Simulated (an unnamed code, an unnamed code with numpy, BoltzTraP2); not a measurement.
# NaMgI3 (invented, perovskite type): Seebeck coefficient, 300 K against p-type doping, fitted and tested on a withheld row

System: NaMgI3 (invented, perovskite type), 1 Na, 1 Mg and 3 I in the cell, space group Pm-3m. Cell as run: a = 5.815, b = 5.815, c = 5.815 Å, angles 90.0, 90.0, 90.0°, 5 atoms. From the study “Carriers in NaMgI3 (invented, perovskite type)”.

Method: DFT PBE, scalar-relativistic, plane waves, PAW (unnamed code). Settings shared by all rows: cutoff 420 eV. The valence top is 3-fold degenerate, so holes have several branches whose masses depend on direction. Spin–orbit coupling, left out here, would split a branch off, which lowers the hole density of states and the p-type Seebeck coefficient. Semilocal functionals usually give gaps that are too small, and light masses that are too light along with them. Spin–orbit coupling is left out, which can shift and split bands of the heavier elements. The structure was built on a prototype and is not known to exist; its stability against other structures was not tested.

Boltzmann transport in rigid bands with a constant relaxation time, without phonon drag. Mean of the diagonal.

Results; the value marked ? is withheld:

```csv
p-type doping (cm⁻³),"Seebeck coefficient, 300 K (μV/K)"
1.000e17,871.5
1.000e18,673.0
3.000e18,578.4
1.000e19,?
3.000e19,380.1
1.000e20,277.0
3.000e20,184.4
1.000e21,92.5
```

Choose a law, fit it, and give the withheld Seebeck coefficient, 300 K (p-type doping = 1.000e19 cm⁻³).

**Law.** For a non-degenerate semiconductor the Seebeck coefficient moves by (k/e) ln 10 = 198 μV/K for each decade of carriers, a straight line in log10 n. Only rows with |S| over 200 μV/K (a picked bound, near the onset of degeneracy) and past any maximum of |S| are used. In symbols, S = c0 + c1 log10 n, with Seebeck coefficient, 300 K in μV/K.

**Fit.** Least squares on 5 rows: the means are 18.5908 for log10 n and 556 for the value; the sums about the means are Sxx = 5.66383 and Sxy = -1122.62. So c1 = Sxy/Sxx = -198.208 and c0 = 556 − c1 × 18.5908 = 4240.85.

```
p-type doping (cm⁻³)  log10 n  computed     fit  computed − fit
            1.000e17       17     871.5  871.31            0.19
            1.000e18       18     673.0  673.11           -0.11
            3.000e18   18.477     578.4  578.56           -0.16
            3.000e19   19.477     380.1  380.35           -0.25
            1.000e20       20     277.0  276.69            0.31
```

The slope is -198 μV/K a decade, 100 % of the non-degenerate 198.

**Prediction.** At p-type doping = 1.000e19 cm⁻³, log10 n = 19, so the law predicts 474.90 μV/K. The computed value is 474.7 μV/K, 0.20 below the prediction (under 0.1 % of it). The row lies between fitted rows, so this is an interpolation. The miss is about equal to the rms residual of the fit, 0.22.

Measured cost of this study's runs, whether or not they are used above (unnamed code, PBE, NaMgI3, 5 atoms, cutoff 420 eV), all on 4 threads of Arm Neoverse V2, shared host:

| run | k-mesh | dense mesh | runs | wall time |
| --- | --- | --- | --- | --- |
| SCF | 4×4×4 | – | 1 | 1.6 s |
| cell relaxation | 6×6×6 | – | 2 | 5.1 to 8.3 s each |
| SCF, dense-mesh levels and bands, from a saved state | 6×6×6 | 10×10×10 | 1 | 7.9 s |
| SCF and states at listed k-points, from a saved state | 6×6×6 | – | 1 | 14 s |

[Launcher and loader lines and one remark on files are left out of these logs.]

[Logs are printed without paths, hosts, clocks, repeated set-up lines and the standing remarks that a program may print on its own settings, such as how far it seeks lower states.]

[Hosts, paths, dates, database ids (printed as entryN), source tags and the programs' standing remarks are cut or masked in the printed files.]
